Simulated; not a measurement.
## Ab initio dynamics of molten ZnBr2 (138 atoms)

Aim: follow ZnBr2 (138 atoms) in the fluid state with forces from DFT, and read its local order and motion.

Method: Kohn-Sham DFT, PBE+D3(BJ), PAW (set soft_2), plane waves.

## Step 1: Starting point

The cell holds 138 atoms: 46 Zn and 92 Br. Its edges and angles: a = 17.097 Å, b = 17.097 Å, c = 17.097 Å, α = 90.0°, β = 90.0°, γ = 90.0°. 138 atoms (46 Zn, 92 Br) packed at random in a cube at 3.44 g/cm³ and pushed apart as soft spheres, cations and anions kept from their own kind; a start for melting by ab initio MD, not an equilibrated structure. The density is the measured one of the melt at 700 K (3.4417 g/cm³).

Before any run, some limits are plain. Sampling is at Γ alone, for a cell whose shortest periodic width is 17 Å.

## Step 2: Single point at the start

A single point comes first, to see the forces before anything moves.

Input file input.yaml:

```yaml
crystal:
  lattice:
    - [17.0973, 0.0, 0.0]
    - [0.0, 17.0973, 0.0]
    - [0.0, 0.0, 17.0973]
  atoms:
    - { symbol: Zn, position: [0.42102, 0.16173, 0.3578] }
    - { symbol: Zn, position: [0.8627, 0.01366, 0.05188] }
    - { symbol: Zn, position: [0.98043, 0.99667, 0.35821] }
    - { symbol: Zn, position: [0.36669, 0.22444, 0.86963] }
    - { symbol: Zn, position: [0.39977, 0.76905, 0.21789] }
    - { symbol: Zn, position: [0.73384, 0.29291, 0.98653] }
    - { symbol: Zn, position: [0.39593, 0.31551, 0.61572] }
    - { symbol: Zn, position: [0.12093, 0.10558, 0.45745] }
    - { symbol: Zn, position: [0.58636, 0.93949, 0.09417] }
    - { symbol: Zn, position: [0.92149, 0.35301, 0.23177] }
    - { symbol: Zn, position: [0.56238, 0.45351, 0.36221] }
    - { symbol: Zn, position: [0.34629, 0.80976, 0.65703] }
    - { symbol: Zn, position: [0.96425, 0.50496, 0.41182] }
    - { symbol: Zn, position: [0.13863, 0.66827, 0.06287] }
    - { symbol: Zn, position: [0.08261, 0.37061, 0.43975] }
    - { symbol: Zn, position: [0.63728, 0.55418, 0.99667] }
    - { symbol: Zn, position: [0.74514, 0.93314, 0.3302] }
    - { symbol: Zn, position: [0.21516, 0.25382, 0.36605] }
    - { symbol: Zn, position: [0.693, 0.89256, 0.65317] }
    - { symbol: Zn, position: [0.80554, 0.17365, 0.79447] }
    - { symbol: Zn, position: [0.93386, 0.88476, 0.70213] }
    - { symbol: Zn, position: [0.37041, 0.58693, 0.08604] }
    - { symbol: Zn, position: [0.53465, 0.09872, 0.51724] }
    - { symbol: Zn, position: [0.21627, 0.87458, 0.26263] }
    - { symbol: Zn, position: [0.65144, 0.10604, 0.22842] }
    - { symbol: Zn, position: [0.7228, 0.35895, 0.68086] }
    - { symbol: Zn, position: [0.61773, 0.05855, 0.76837] }
    - { symbol: Zn, position: [0.06395, 0.0696, 0.9489] }
    - { symbol: Zn, position: [0.30954, 0.09772, 0.1209] }
    - { symbol: Zn, position: [0.76933, 0.77921, 0.06792] }
    - { symbol: Zn, position: [0.7597, 0.66534, 0.84629] }
    - { symbol: Zn, position: [0.41886, 0.58255, 0.82972] }
    [... 100 atom lines left out ...]
    - { symbol: Br, position: [0.35788, 0.32933, 0.38215] }
    - { symbol: Br, position: [0.75784, 0.52528, 0.79164] }
    - { symbol: Br, position: [0.41463, 0.81409, 0.96529] }
    - { symbol: Br, position: [0.49812, 0.68541, 0.16716] }
    - { symbol: Br, position: [0.32123, 0.64074, 0.67284] }
    - { symbol: Br, position: [0.01174, 0.59261, 0.50828] }
kpoints:
  mp_grid: { grid: [1, 1, 1] }
hamiltonian:
  xc: pbe
  dispersion: d3bj
scf:
  occupations: { method: fermi_dirac, width: 0.09 }
output:
  forces: true
```

Launch:

```
> dft run input.yaml --threads 32 --pin off --max-ram 143360MiB --backend cuda --events-out ev --progress --plain --runs-dir out
```

Numbers of over 12 decimals in the logs are rounded to 6 here.

What it wrote:

```text
Engine: dft, aarch64-unknown-linux-gnu
Pseudopotentials: kind: paw
Pseudopotential: Zn, paw, valence charge 12, recommended cutoff 420 eV (normal), Zn.paw
Pseudopotential: Br, paw, valence charge 7, recommended cutoff 420 eV (normal), Br.paw
[... 5 lines on functional and potentials left out ...]
device memory: the entry about to start is reckoned to put 11.1 GiB on a device that reports 182.5 GiB free
GPU FFT provider: cuFFT
GPU libraries: cuBLAS 13.8.1, cuFFT 12.4.0, cuSOLVER 12.3.2
GPU matrix products: emulated (plane waves: as basis.precision tells), large ones in fixed point in workspaces of 1.00 GiB
Crystal: 138 atoms, lattice volume = 4997.843 Å³
Basis set: ecut = 420 eV, 97569 PW (Γ), exchange–correlation on 240×240×240 points (8 copies of the dense FFT grid, shifted against one another)
Bands: 736, of which v1, the nominal top of the filled ones, is band 598 counted from 1 (597 counted from 0)
Symmetry: 1 space group operations
Space group: P1 (ITA 1), of the structure as read, at distance tolerance 1.7e-4 Å
k-points: 1
[... 5 lines on functional and potentials left out ...]
Initial density: superposition of atomic densities (neutral atoms: chi_scale 0, normalization atom), corrected by the library's trained network
Initial wavefunctions: pseudopotential atomic-orbital guess
GPU buffer pool allocated for 1728000 grid points (all kernels)
GPU transforms: local potential and band sums: pruned to the plane-wave sphere, on 120×120×120
Functional: x = pbe(κ = 0.804, μ = 0.219515), c = pbe(β = 0.066725)
SCF iter   1: F=—  HF=-408777.503653 eV  |F-HF|=—  |Δ(HF+E_count)|=         —  Δρ=3.81e-3  dr2=4.73e0  ethr=1.77e-3  ⟨swp⟩=6.0  Hψ=3095  notcnv=0  defer=86
preconditioner: auto → LDOS  [metal: Δε(μ)=0.042 eV  Ē_g=9.433 eV  σ=0.090 eV  W_gap=0.12  n_scr=846 (ndim 8)  ℏωp=18.2 eV  f_vac=0.109  D(μ)=73.40/eV (n_scr^D=364)  β→1.0]
SCF iter   2: F=—  HF=-408777.463823 eV  |F-HF|=—  |Δ(HF+E_count)|=   3.98e-2  Δρ=2.90e-3  dr2=2.75e0  ethr=3.96e-4  ⟨swp⟩=2.0  Hψ=1191  notcnv=0  defer=86
SCF iter   3: F=—  HF=-408777.251272 eV  |F-HF|=—  |Δ(HF+E_count)|=   2.13e-1  Δρ=8.76e-4  dr2=1.92e-1  ethr=2.30e-4  ⟨swp⟩=2.0  Hψ=998  notcnv=0  defer=86
SCF iter   4: F=—  HF=-408777.239144 eV  |F-HF|=—  |Δ(HF+E_count)|=   1.21e-2  Δρ=3.76e-4  dr2=2.46e-2  ethr=1.60e-5  ⟨swp⟩=1.0  Hψ=847  notcnv=0  defer=86
SCF iter   5: F=—  HF=-408777.235911 eV  |F-HF|=—  |Δ(HF+E_count)|=   3.23e-3  Δρ=2.29e-4  dr2=8.66e-3  ethr=2.06e-6  ⟨swp⟩=2.0  Hψ=1149  notcnv=0  defer=86
SCF iter   6: F=—  HF=-408777.233870 eV  |F-HF|=—  |Δ(HF+E_count)|=   2.04e-3  Δρ=1.43e-4  dr2=2.70e-3  ethr=7.24e-7  ⟨swp⟩=2.0  Hψ=1064  notcnv=0  defer=86
SCF iter   7: F=—  HF=-408777.236949 eV  |F-HF|=—  |Δ(HF+E_count)|=   3.08e-3  Δρ=6.72e-5  dr2=5.61e-4  ethr=2.26e-7  ⟨swp⟩=2.0  Hψ=1119  notcnv=0  defer=86
SCF iter   8: F=—  HF=-408777.236719 eV  |F-HF|=—  |Δ(HF+E_count)|=   2.31e-4  Δρ=3.16e-5  dr2=1.51e-4  ethr=4.69e-8  ⟨swp⟩=3.0  Hψ=923  notcnv=0  defer=86
SCF iter   9: F=—  HF=-408777.236708 eV  |F-HF|=—  |Δ(HF+E_count)|=   1.08e-5  Δρ=1.64e-5  dr2=4.12e-5  ethr=1.26e-8  ⟨swp⟩=2.0  Hψ=1117  notcnv=0  defer=86
SCF iter  10: F=—  HF=-408777.236704 eV  |F-HF|=—  |Δ(HF+E_count)|=   3.64e-6  Δρ=9.49e-6  dr2=9.78e-6  ethr=3.44e-9  ⟨swp⟩=2.0  Hψ=930  notcnv=0  defer=86
SCF iter  11: F=—  HF=-408777.236703 eV  |F-HF|=—  |Δ(HF+E_count)|=   1.08e-6  Δρ=4.41e-6  dr2=2.68e-6  ethr=8.18e-10  ⟨swp⟩=3.0  Hψ=951  notcnv=0  defer=86
SCF iter  12: F=-408777.236702 eV  HF=-408777.236703 eV  |F-HF|=6.02e-7  |Δ(HF+E_count)|=   1.48e-7  Δρ=2.24e-6  dr2=7.39e-7  ethr=8.36e-11  ⟨swp⟩=4.0  Hψ=2208  notcnv=0
WARN: dispersion: an atom stands within reach of a switch of its C6 between two reference coordination numbers of its element: through that C6 alone, e_disp changes by 0.025 eV or more while the distances to its neighbours run over a stretch of 0.05 Å that contains this geometry (sites counted from 0 in the run's list of atoms or, [...]
SCF 1 converged in 12 iterations: F = -408777.236702 eV  dr2 = 7.39e-7
  greatest PAW one-centre occupation: 0.988 electrons in one spin orbital (limit 2), on the Zn atom at site 25 (counted from 0), in its partial waves of l = 2
SCF converged after 12 iterations
Free energy (F): -408777.236702 eV
Harris-Foulkes:  -408777.236703 eV  (|F-HF|=6.02e-7)
Internal energy: -408774.918277 eV  (E = F + TS)
E sigma→0 (E₀):  -408776.077490 eV
Entropy (-TS):   -2.318426 eV (-16.800 meV/atom)
Fermi energy:    1.487473 eV
--- Per-component energies (eV) ---
  E_band       = -5268.579318
  E_kinetic    = 18013.843430
  E_local      = -136330.184159  (includes V_loc(G=0)·N_el)
  E_nonlocal   = 34835.973713
  E_hartree    = 54699.177772
  E_xc         = -30390.465922
  E_vxc        = -11580.077053  (∫ρ·V_xc dr)
  E_paw        = -290938.360132  (= ΣΔE_a)
  E_vpaw       = -19606.476956  (= ΣTr[D̂ρ^β])
  E_aug_tail   = -0.016534  (compensation charges beyond the density's cutoff)
  E_ewald      = -58639.427447
  E_disp       = -25.459000  (pairwise vdW)
  E_smearing   = -2.318426  (= −TS)
  E_closure    = -0.000000  (closes the sum)
  Σ components = -408777.236702   (vs F -408777.236702, Δ=0.00e0)
--- Forces (eV/Å), atoms counted from 1 ---
[... 138 lines of forces left out ...]
  max |Σ_I F_I| component: 2.34e-4 eV/Å
```

It took 2.2 s on 1 × NVIDIA GB200 with 32 threads of Arm Neoverse V2, shared host; peak memory 1.9 GiB.

The column dr2 measures how far the density is from self-consistency, as an energy; F and HF (Harris–Foulkes) agree once it is small.

That memory is the host's; the program planned up to 11.1 GiB on the GPU. Forces of this run were stored rounded, and per-atom blocks of the log weren't kept.

The program notes that the dispersion model switches parameters near this geometry.

Read from the output:

- free energy: -408777.2367 eV
- free energy per atom: -2962.1539 eV/atom
- SCF cycles: 12
- r.m.s. force component: 0.5757 eV/Å
- longest force: 2.17 eV/Å
- Fermi energy: 1.487 eV

The r.m.s. force component of 0.58 eV/Å sets the starting point.

Length of the force by element:

```tsv
element	coordination	atoms	mean length of the force (eV/Å)	spread	least	most
Br	all	92	0.817	0.379	0.212	1.92
Zn	all	46	1.06	0.483	0.183	2.17
```

## Step 3: Melting at 1050 K

The random start is held at a high temperature, to make it forget its packing.

Changes to input.yaml since step 2:

```diff
@@ -16 +16,8 @@
   forces: true
+md:
+  timestep: 3
+  n_steps: 230
+  ensemble: nvt_langevin
+  temperature: 1050
+  initial_velocities: maxwell_boltzmann
+  seed: 6143
```

What it wrote:

```text
Warning: md: disabling space-group detection — thermal motion breaks the input geometry's symmetry, so no spatial operation reduces the k-mesh or symmetrises the density; time reversal is kept, so that k and −k are solved as one point where they differ and the mesh holds both, and exact exchange and, on two spinor components, a DFT+U term hold to it where the run has them: [...]
[...]
Crystal: 138 atoms, lattice volume = 4997.843 Å³
Basis set: ecut = 420 eV, 97569 PW (Γ), exchange–correlation on 240×240×240 points (8 copies of the dense FFT grid, shifted against one another)
Bands: 736, of which v1, the nominal top of the filled ones, is band 598 counted from 1 (597 counted from 0)
Symmetry: 1 space group operations
k-points: 1
[...]
SCF iter   1: F=—  HF=-408777.503662 eV  |F-HF|=—  |Δ(HF+E_count)|=         —  Δρ=3.81e-3  dr2=4.73e0  ethr=1.77e-3  ⟨swp⟩=6.0  Hψ=3095  notcnv=0  defer=86
[...]
SCF iter   2: F=—  HF=-408777.463826 eV  |F-HF|=—  |Δ(HF+E_count)|=   3.98e-2  Δρ=2.90e-3  dr2=2.75e0  ethr=3.96e-4  ⟨swp⟩=2.0  Hψ=1191  notcnv=0  defer=86
[...]
SCF iter  14: F=-408777.236703 eV  HF=-408777.236703 eV  |F-HF|=7.33e-8  |Δ(HF+E_count)|=   1.25e-8  Δρ=7.52e-7  dr2=7.92e-8  ethr=8.36e-12  ⟨swp⟩=4.0  Hψ=2198  notcnv=0
[...]
SCF 1 converged in 14 iterations: F = -408777.236703 eV  dr2 = 7.92e-8
[...]
md step     0: t =     0.00 fs  T =  1042.4 K  F+E_penalty+E_count = -408777.23670298 eV  E_kin = 18.594051 eV  (14 SCF iters)
[... from here on, the SCF cycles and remarks between the steps are left out ...]
md step    15: t =    45.00 fs  T =  1481.6 K  F+E_penalty+E_count = -408786.46523863 eV  E_kin = 26.428618 eV  (10 SCF iters)
md step    36: t =   108.00 fs  T =  1579.9 K  F+E_penalty+E_count = -408802.03097785 eV  E_kin = 28.181953 eV  (12 SCF iters, 3 dispersion substeps)
md step    57: t =   171.00 fs  T =  1567.4 K  F+E_penalty+E_count = -408812.34199706 eV  E_kin = 27.959928 eV  (11 SCF iters, 3 dispersion substeps)
md step    78: t =   234.00 fs  T =  1458.4 K  F+E_penalty+E_count = -408817.77902344 eV  E_kin = 26.015653 eV  (10 SCF iters, 3 dispersion substeps)
md step    99: t =   297.00 fs  T =  1361.4 K  F+E_penalty+E_count = -408822.33880567 eV  E_kin = 24.284962 eV  (11 SCF iters)
md step   120: t =   360.00 fs  T =  1243.0 K  F+E_penalty+E_count = -408826.62181078 eV  E_kin = 22.171809 eV  (16 SCF iters)
md step   141: t =   423.00 fs  T =  1290.3 K  F+E_penalty+E_count = -408829.77301012 eV  E_kin = 23.015617 eV  (11 SCF iters, 3 dispersion substeps)
md step   162: t =   486.00 fs  T =  1242.0 K  F+E_penalty+E_count = -408832.19254250 eV  E_kin = 22.154973 eV  (11 SCF iters)
md step   183: t =   549.00 fs  T =  1320.3 K  F+E_penalty+E_count = -408837.09814857 eV  E_kin = 23.550676 eV  (10 SCF iters)
md step   204: t =   612.00 fs  T =  1129.5 K  F+E_penalty+E_count = -408836.18654159 eV  E_kin = 20.148279 eV  (10 SCF iters)
md step   219: t =   657.00 fs  T =   957.3 K  F+E_penalty+E_count = -408836.06022487 eV  E_kin = 17.076225 eV  (9 SCF iters)
md step   222: t =   666.00 fs  T =  1060.1 K  F+E_penalty+E_count = -408836.84474788 eV  E_kin = 18.910653 eV  (8 SCF iters)
md step   225: t =   675.00 fs  T =  1158.7 K  F+E_penalty+E_count = -408837.53677190 eV  E_kin = 20.667938 eV  (10 SCF iters)
md step   228: t =   684.00 fs  T =  1165.7 K  F+E_penalty+E_count = -408837.80554848 eV  E_kin = 20.792841 eV  (9 SCF iters)
md step   229: t =   687.00 fs  T =  1147.8 K  F+E_penalty+E_count = -408837.82121625 eV  E_kin = 20.475193 eV  (11 SCF iters)
md step   230: t =   690.00 fs  T =  1150.8 K  F+E_penalty+E_count = -408837.74874770 eV  E_kin = 20.527167 eV  (14 SCF iters)
SCF converged after 14 iterations
Free energy (F): -408837.748748 eV
[...]
Internal energy: -408837.223363 eV  (E = F + TS)
E sigma→0 (E₀):  -408837.486055 eV
Entropy (-TS):   -0.525384 eV (-3.807 meV/atom)
Fermi energy:    1.343060 eV
[...]
--- Forces (eV/Å), atoms counted from 1 ---
[... 138 lines of forces left out ...]
  max |Σ_I F_I| component: 8.70e-5 eV/Å
--- MD trajectory: 230 steps, t = 0.0 → 690.0 fs ---
  final state: T = 1150.8 K   F+E_penalty+E_count = -408837.74874770 eV   E_kin = 20.527167 eV
```

It took 4.4 min on 1 × NVIDIA GB200 with 32 threads; peak memory 2 GiB; 14 min of CPU time.

That memory is the host's.

The program notes that it switched symmetry off.

The trajectory, sampled:

```tsv
time (fs)	T (K)	potential (meV/atom)
0.0	1042	0.0
45.0	1482	-66.9
99.0	1543	-166.3
144.0	1617	-229.3
189.0	1416	-252.6
234.0	1458	-293.8
288.0	1382	-320.9
333.0	1496	-346.2
369.0	1261	-367.8
414.0	1253	-377.6
468.0	1296	-397.7
513.0	1196	-399.3
549.0	1320	-433.8
594.0	1131	-421.0
648.0	996	-423.7
690.0	1151	-438.5
```

Mean square displacement from the first frame to the last: Zn 3.3 Å², Br 2.0 Å².

Table of mean square displacement by time lag:

```tsv
time lag (fs)	Br (Å²)	Zn (Å²)
3	3.6e-4	4.6e-4
15	0.00873	0.0111
30	0.0329	0.0413
45	0.0689	0.0853
60	0.113	0.138
72	0.152	0.183
87	0.204	0.243
102	0.257	0.305
117	0.311	0.370
129	0.354	0.423
144	0.408	0.492
159	0.460	0.561
174	0.511	0.630
186	0.551	0.685
201	0.599	0.754
216	0.647	0.821
231	0.694	0.888
243	0.731	0.940
258	0.776	1.01
273	0.820	1.07
288	0.863	1.14
300	0.896	1.20
315	0.937	1.27
330	0.977	1.34
345	1.02	1.41
```

Over the second half of 690 fs the temperature averages 1209 K, falling from about 1283 to 1100 K (means over the first and last quarter of that half). From first frame to last Zn has the largest mean square displacement, 3.3 Å² at the end; the farthest move is 3.93 Å. By the end of the lags followed (0.34 ps), the least mobile element has a mean square displacement of 1.0 Å², too little over such short lags to show that the memory of the start is lost. The mean temperature of 1209 K lies well off the 1050 K of the input, so the thermostat hasn't yet brought the run to equilibrium. The run spans 0.69 ps, too short for its means to be equilibrium values.

(Continued in part 2 of 3.)

[Logs are printed without paths, hosts, clocks, repeated set-up lines and the standing remarks that a program may print on its own settings, such as how far it seeks lower states.]

[Hosts, paths, dates, database ids (printed as entryN), source tags and the programs' standing remarks are cut or masked in the printed files.]
